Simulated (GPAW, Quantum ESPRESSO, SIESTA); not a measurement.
## zincblende InP: pressure against volume, fitted and tested on a withheld row

System: zincblende InP, 1 In and 1 P in the cell, space group F-43m.

Method: Kohn-Sham DFT, PBE, GBRV 1.5 ultrasoft pseudopotentials, plane waves (Quantum ESPRESSO 7.5). Settings shared by all rows: setting pp gbrv-pbe-1.5, setting xc PBE, setting ecut 45, setting ecutrho 270, setting stress on, setting alpha 0.7, setting mix plain, setting width 0.01, setting sym 1, setting ε 1.00e-8, setting k (7, 7, 7), 7×7×7 k-mesh.

Each row is one run; the cell is scaled evenly and the fractional positions agree within 0.0002.

The table, with one value held back (times on 2 MPI ranks of Arm Neoverse V2, shared host):

```
volume (Å³/atom)  pressure (GPa)   time
          24.346           5.340  6.9 s
          24.876           3.590  6.7 s
          25.405           2.028  6.7 s
          25.934           0.634  6.8 s
          26.464               ?  6.8 s
          26.993          -1.717    7 s
          27.522          -2.703    7 s
          28.052          -3.584    7 s
          28.581          -4.305    7 s
```

Q: What pressure should the row at volume = 26.464 Å³/atom hold? Fit a suitable law to the other rows.

**Law.** The bulk modulus is B = −dP/d ln V, and it changes with volume, so the pressure is fitted as a parabola in u = ln(V/26.464). In symbols, P = c0 + c1 u + c2 u², with pressure in GPa.

**Fit.** Least squares on 8 rows gives c0 = -0.61922, c1 = -59.131 and c2 = 145.929.

```
volume (Å³/atom)          u  computed      fit  computed − fit
          24.346  -0.083418     5.340   5.3288          0.0112
          24.876  -0.061882     3.590   3.5987         -0.0087
          25.405  -0.040839     2.028   2.0390         -0.0110
          25.934   -0.02023     0.634   0.6368         -0.0028
          26.993   0.019792    -1.717  -1.7324          0.0154
          27.522     0.0392    -2.703  -2.7129          0.0099
          28.052   0.058275    -3.584  -3.5695         -0.0145
          28.581   0.076957    -4.305  -4.3055          0.0005
```

At V = 26.464, where u = 0, the slope gives B = −dP/d ln V = 59.1 GPa. The fit crosses zero pressure at u = -0.0102, V = 26.2 Å³/atom.

**Prediction.** At volume = 26.464 Å³/atom, u = 0, so the law predicts -0.6192 GPa. The computed value is -0.607 GPa, 0.0122 above the prediction. The row lies between fitted rows, so this is an interpolation. The miss is about equal to the rms residual of the fit, 0.0105.

[Logs are printed without paths, hosts, clocks, repeated set-up lines and the standing remarks that a program may print on its own settings, such as how far it seeks lower states.]

[Hosts, paths, dates, database ids (printed as entryN), source tags and the programs' standing remarks are cut or masked in the printed files.]
